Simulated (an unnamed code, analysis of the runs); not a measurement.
# Scatterers in a linear C chain, part 2 of 3

Which defect blocks the current most, and in which spin?

unnamed code; DFT PBE, plane waves, PAW; relaxation of a chain's period (the session's first sound run).

So far, conductance of the junction (G₀): step 5 (the open system, 17 atoms, spin none, defect H placed at …) 1.01.

### 6. Conductance and thermopower from T(E), 17 atoms

This step: Landauer integrals over the computed T(E), interpolated linearly between its energies (analysis of the runs above).

Conductance and thermopower are moments of T(E) over the thermal window; sliding the window along E stands for a gate that leaves T(E) rigid.

This step gave:

```yaml
conductance_at_300_k_interpolated_from_t_e: 1.006 G₀
thermopower_at_300_k: 0.3325 μV/K
lorenz_number_over_l0: 0.9992
```

T(E) held rigid; rough near sharp steps of T(E). Table of conductance at 300 K by shift of the leads' level:

```
shift of the leads' level (eV)  conductance at 300 K (G₀)
                         -1.65                       1.04
                         -1.55                       1.04
                         -1.40                       1.03
                         -1.30                       1.03
                         -1.20                       1.03
                         -1.10                       1.03
                         -0.95                       1.03
                         -0.85                       1.03
                         -0.75                       1.03
                         -0.65                       1.03
                         -0.50                       1.02
                         -0.40                       1.02
                         -0.30                       1.02
                         -0.15                       1.01
                         -0.05                       1.01
                          0.05                       1.00
                          0.15                      0.999
                          0.30                      0.990
                          0.40                      0.983
                          0.50                      0.976
                          0.65                      0.964
                          0.75                      0.955
                          0.85                      0.947
                          0.95                      0.938
                          1.10                      0.926
                          1.20                      0.917
                          1.30                      0.910
                          1.40                      0.902
                          1.55                      0.892
                          1.65                      0.886
```

T(E) held rigid; rough near sharp steps of T(E). The thermopower at 300 K by shift of the leads' level:

```
shift of the leads' level (eV)  thermopower at 300 K (μV/K)
                          -1.6                        0.107
                          -1.4                       0.0899
                          -1.2                       0.0831
                          -1.0                       0.0871
                          -0.8                        0.102
                          -0.6                        0.132
                          -0.4                        0.179
                          -0.2                        0.247
                           0.0                        0.332
                           0.2                        0.429
                           0.4                        0.524
                           0.6                        0.604
                           0.8                        0.655
                           1.0                        0.669
                           1.2                        0.642
                           1.4                        0.580
                           1.6                        0.489
```

The two levels move by half the bias each and T(E) is held rigid. Current from the zero-bias T(E) against bias:

```
bias (V)  current from the zero-bias T(E) (μA)
   0.000                                     0
   0.100                                  7.80
   0.200                                  15.6
   0.300                                  23.4
   0.400                                  31.2
   0.500                                  39.0
   0.600                                  46.7
   0.700                                  54.5
   0.800                                  62.3
   0.900                                  70.0
   1.000                                  77.8
   1.100                                  85.5
   1.200                                  93.2
   1.300                                   101
   1.400                                   109
   1.500                                   116
   1.600                                   124
   1.700                                   132
   1.800                                   139
   1.900                                   147
   2.000                                   155
```

By hand, Mott's formula: S = −(π²k²T/3e) d ln T/dE, and π²k²T/3e = 7.33 μV/K × eV at 300 K. The computed T is 1.01 at -0.075 eV and 1.00 at +0.065 eV, so d ln T/dE ≈ -0.0451 per eV and S ≈ 0.330 μV/K, against 0.332 from the integrals.

The thermopower is 0.332 μV/K. The Lorenz ratio is 1.00, where the Wiedemann-Franz law gives 1. Moving the level by up to 0.1 eV either way gives 0.29 to 0.38 μV/K.

### 7. Relaxing the junction, 16 atoms, spin collinear, defect one C replaced by W

This step: DFT PBE, plane waves, PAW; relaxation of a junction in a chain, ends held (unnamed code).

System of this step: linear C chain, one C replaced by W. The cell holds 16 atoms: 15 C and 1 W. Cell: a = 7.500 Å, b = 7.500 Å, c = 22.068 Å, α = 90.0°, β = 90.0°, γ = 90.0°. Regions: held atoms, 8 atoms (8 C); free atoms, 8 atoms (7 C and 1 W). Vacuum lies along a and b. The structure's axis is c.

8 atoms at the defect are free to relax, while 8 stay where the perfect chain has them, so that the ends still repeat as a lead.

File input.yaml:

```yaml
crystal:
  lattice:
    - [7.5, 0.0, 0.0]
    - [0.0, 7.5, 0.0]
    - [0.0, 0.0, 22.0682488094]
  atoms:
    - { symbol: C, position: [0.5, 0.5, 0.0] }
    - { symbol: C, position: [0.5, 0.5, 0.058115873] }
    - { symbol: C, position: [0.5, 0.5, 0.116231746] }
    - { symbol: C, position: [0.5, 0.5, 0.17434762] }
    - { symbol: C, position: [0.5, 0.5, 0.232463493] }
    - { symbol: C, position: [0.5, 0.5, 0.290579366] }
    - { symbol: C, position: [0.5, 0.5, 0.348695239] }
    - { symbol: C, position: [0.5, 0.5, 0.406811113] }
    - { symbol: W, position: [0.5, 0.5, 0.5], spin: 2.0 }
    - { symbol: C, position: [0.5, 0.5, 0.593188887] }
    - { symbol: C, position: [0.5, 0.5, 0.651304761] }
    - { symbol: C, position: [0.5, 0.5, 0.709420634] }
    - { symbol: C, position: [0.5, 0.5, 0.767536507] }
    - { symbol: C, position: [0.5, 0.5, 0.82565238] }
    - { symbol: C, position: [0.5, 0.5, 0.883768254] }
    - { symbol: C, position: [0.5, 0.5, 0.941884127] }
magnetization:
  spin_polarized: true
kpoints:
  mp_grid: { grid: [1, 1, 3] }
scf:
  occupations: { method: fermi_dirac, width: 0.05 }
hamiltonian:
  xc: pbe
relax:
  constraints: [{ sites: [0, 1, 2, 3, 12, 13, 14, 15] }]
  f_tol: 0.03
  max_steps: 40
```

Started as:

```console
$ dft run input.yaml --threads 4 --pin off --max-ram 8192MiB --backend cpu --events-out ev --progress --plain --runs-dir out
```

Wall time 26 s (4 threads of Intel Xeon Platinum 8375C at 2.90GHz (Ice Lake), shared host); peak memory 1.7 GiB.

Step by step:

```
step  energy less that of the first step (eV)  largest force component (eV/Å)
   1                                   0.0000                          1.6348
   2                                  -0.0416                          0.5730
   3                                  -0.0447                          0.1122
   4                                  -0.0448                          0.0265
```

The atoms that moved most (Å):

```
atom     dx     dy      dz  length
  C7  0.000  0.000   0.027   0.027
  C8  0.000  0.000   0.027   0.027
 C10  0.000  0.000  -0.016   0.016
 C11  0.000  0.000  -0.016   0.016
  C5  0.000  0.000   0.012   0.012
  W9  0.000  0.000   0.007   0.007
 C12  0.000  0.000   0.006   0.006
```

This step gave:

- energy at zero smearing: -14127.9458 eV
- total moment: 3.847 μB
- absolute moment: 4.071 μB

Site moment by atom:

```
atom  site moment (μB)
  C1              0.01
  C2              0.01
  C3              0.01
  C4              0.01
  C5              0.01
  C6              0.00
  C7              0.01
  C8             -0.02
  W9              1.33
 C10             -0.02
 C11              0.01
 C12              0.00
 C13              0.01
 C14              0.01
 C15              0.01
 C16              0.01
```

The largest force component on a free atom ends at 0.026 eV/Å, under the limit of 0.03. W ends nearest to C at 2.03 Å and C at 2.04 Å; its sphere holds +1.33 μB.

### 8. Transmission, 16 atoms, spin collinear, defect one C replaced by W

This step: DFT PBE, plane waves, PAW; transmission of a junction in a chain (unnamed code).

The transmission is computed for this geometry, now with spin, unlike the transmission run before, since moments are present or seeded here.

File input.yaml:

```yaml
crystal:
  lattice:
    - [7.5, 0.0, 0.0]
    - [0.0, 7.5, 0.0]
    - [0.0, 0.0, 22.0682488094]
  atoms:
    - { symbol: C, position: [0.5, 0.5, 0.0] }
    - { symbol: C, position: [0.5, 0.5, 0.058115873] }
    - { symbol: C, position: [0.5, 0.5, 0.116231746] }
    - { symbol: C, position: [0.5, 0.5, 0.17434762] }
    - { symbol: C, position: [0.5, 0.5, 0.2330213514] }
    - { symbol: C, position: [0.5, 0.5, 0.2907740823] }
    - { symbol: C, position: [0.5, 0.5, 0.3499358676] }
    - { symbol: C, position: [0.5, 0.5, 0.4080248388] }
    - { symbol: W, position: [0.5, 0.5, 0.5003024166], spin: 1.33 }
    - { symbol: C, position: [0.5, 0.5, 0.5924490601] }
    - { symbol: C, position: [0.5, 0.5, 0.65060021] }
    - { symbol: C, position: [0.5, 0.5, 0.7096854071] }
    - { symbol: C, position: [0.5, 0.5, 0.767536507] }
    - { symbol: C, position: [0.5, 0.5, 0.82565238] }
    - { symbol: C, position: [0.5, 0.5, 0.883768254] }
    - { symbol: C, position: [0.5, 0.5, 0.941884127] }
magnetization:
  spin_polarized: true
kpoints:
  mp_grid: { grid: [1, 1, 6] }
scf:
  occupations: { method: fermi_dirac, width: 0.05 }
hamiltonian:
  xc: pbe
output:
  transmission:
    e_range: [-2, 2]
    de: 0.035
    kmesh: [1, 1]
    reduced_basis: true
    leads: [[15, 0]]
  dos: { projected: true, e_range: [-4, 3] }
  write_potential: true
  write_density: true
  volumetric_format: npy
```

Wall time 38 s (4 threads); peak memory 2 GiB; 2.4 min of CPU time.

Numbers from this step:

```yaml
energy_at_zero_smearing: -14127.9609 eV
total_moment: 3.210 μB
absolute_moment: 4.280 μB
transmission_at_the_energy_nearest_the_fermi_level_spin_up: 1.997
transmission_at_the_energy_nearest_the_fermi_level_spin_down: 0.7277
channels_at_the_energy_nearest_the_fermi_level_spin_up: 2
channels_at_the_energy_nearest_the_fermi_level_spin_down: 2
step_of_the_lead_s_hamiltonian: 25.1 meV
conductance_of_the_junction: 1.363 G₀
```

The transmission by energy, zero at the Fermi level:

```
energy (eV)  spin up  spin down
     -2.000    0.699      0.204
     -1.895    0.761      0.222
     -1.790    0.822      0.242
     -1.685    0.883      0.263
     -1.615    0.924      0.278
     -1.510    0.988      0.301
     -1.405     1.05      0.326
     -1.300     1.13      0.352
     -1.195     1.20      0.379
     -1.090     1.29      0.406
     -0.985     1.38      0.434
     -0.915     1.44      0.452
     -0.810     1.54      0.480
     -0.705     1.63      0.509
     -0.600     1.73      0.537
     -0.495     1.81      0.566
     -0.390     1.88      0.596
     -0.285     1.93      0.628
     -0.215     1.96      0.651
     -0.110     1.99      0.687
     -0.005     2.00      0.728
      0.030     2.00      0.742
      0.100     2.00      0.772
      0.205     1.98      0.823
      0.310     1.97      0.879
      0.415     1.95      0.942
      0.485     1.94      0.987
      0.590     1.92       1.06
      0.695     1.90       1.14
      0.800     1.89       1.23
      0.905     1.87       1.32
      1.010     1.86       1.42
      1.115     1.85       1.51
      1.185     1.84       1.57
      1.290     1.83       1.66
      1.395     1.82       1.74
      1.500     1.82       1.80
      1.605     1.81       1.86
      1.710     1.80       1.91
      1.815     1.80       1.94
      1.885     1.79       1.96
```

The open channels of the lead by energy, zero at the Fermi level:

```
energy (eV)  spin up  spin down
     -2.000        2          2
     -1.895        2          2
     -1.790        2          2
     -1.685        2          2
     -1.615        2          2
     -1.510        2          2
     -1.405        2          2
     -1.300        2          2
     -1.195        2          2
     -1.090        2          2
     -0.985        2          2
     -0.915        2          2
     -0.810        2          2
     -0.705        2          2
     -0.600        2          2
     -0.495        2          2
     -0.390        2          2
     -0.285        2          2
     -0.215        2          2
     -0.110        2          2
     -0.005        2          2
      0.100        2          2
      0.205        2          2
      0.310        2          2
      0.415        2          2
      0.485        2          2
      0.590        2          2
      0.695        2          2
      0.800        2          2
      0.905        2          2
      1.010        2          2
      1.115        2          2
      1.185        2          2
      1.290        2          2
      1.395        2          2
      1.500        2          2
      1.605        2          2
      1.710        2          2
      1.815        2          2
      1.885        2          2
```

Projected DOS an atom over height of the atomic layer and energy from the Fermi level. Layers: C C C C C C C C W C C C C C C C (hydrogen named only where alone); broadened by a Gaussian of 0.15 eV, since few k-points sample the long cell.

Ten even steps from '0' (0.00 states/eV) to '9' (5.34 states/eV), each cell a mean:
```
0000000040000000
0000000020000000
0000000010000000
0000000010000000
0000000000000000
0000000020000000
0000000090000000
0000000060000000
0000000020000000
0000000040000000
1010000121000010
1000000111000000
0000000000000000
0000000000000000
0100101101101001
0000000101000000
0000000000000000
1001001202100100
1001001505100100
0000000101000000
0010011000110010
0110011000110011
```
Columns: height of the atomic layer (Å) from 0 to 20.8 (not evenly spaced); rows upwards: energy from the Fermi level (eV) from -3.98 to 1.47.

Site moment by atom:

```
atom  site moment (μB)
  C1              0.01
  C2             -0.02
  C3              0.01
  C4             -0.02
  C5              0.01
  C6             -0.02
  C7              0.01
  C8             -0.04
  W9              1.30
 C10             -0.04
 C11              0.01
 C12             -0.02
 C13              0.01
 C14             -0.02
 C15              0.01
 C16             -0.02
```

The conductance is 1.36 G₀, with 2 spin-up and 2 spin-down channels open in the lead. The lead's Hamiltonian steps by 25.1 meV, which the program calls too much for a lead.

### 9. Landauer integrals, 16 atoms

This step: Landauer integrals over the computed T(E), interpolated linearly between its energies (analysis of the runs above).

This step gave:

```yaml
conductance_at_300_k_interpolated_from_t_e: 1.363 G₀
thermopower_at_300_k: -1.186 μV/K
lorenz_number_over_l0: 0.9985
spin_polarisation_of_the_transmission: 46.48 %
```

T(E) held rigid; rough near sharp steps of T(E). The conductance at 300 K by shift of the leads' level:

```
shift of the leads' level (eV)  conductance at 300 K (G₀)
                         -1.65                      0.587
                         -1.55                      0.628
                         -1.45                      0.670
                         -1.40                      0.693
                         -1.30                      0.739
                         -1.20                      0.788
                         -1.10                      0.841
                         -1.05                      0.869
                         -0.95                      0.926
                         -0.85                      0.985
                         -0.75                       1.04
                         -0.65                       1.10
                         -0.60                       1.13
                         -0.50                       1.19
                         -0.40                       1.23
                         -0.30                       1.28
                         -0.20                       1.31
                         -0.15                       1.33
                         -0.05                       1.35
                          0.05                       1.37
                          0.15                       1.39
                          0.20                       1.40
                          0.30                       1.42
                          0.40                       1.44
                          0.50                       1.47
                          0.60                       1.49
                          0.65                       1.51
                          0.75                       1.54
                          0.85                       1.58
                          0.95                       1.61
                          1.05                       1.65
                          1.10                       1.67
                          1.20                       1.71
                          1.30                       1.75
                          1.40                       1.78
                          1.45                       1.80
                          1.55                       1.82
                          1.65                       1.84
```

[end of part 2 of 3]

[Logs are printed without paths, hosts, clocks, repeated set-up lines and the standing remarks that a program may print on its own settings, such as how far it seeks lower states.]

[Hosts, paths, dates, database ids (printed as entryN), source tags and the programs' standing remarks are cut or masked in the printed files.]
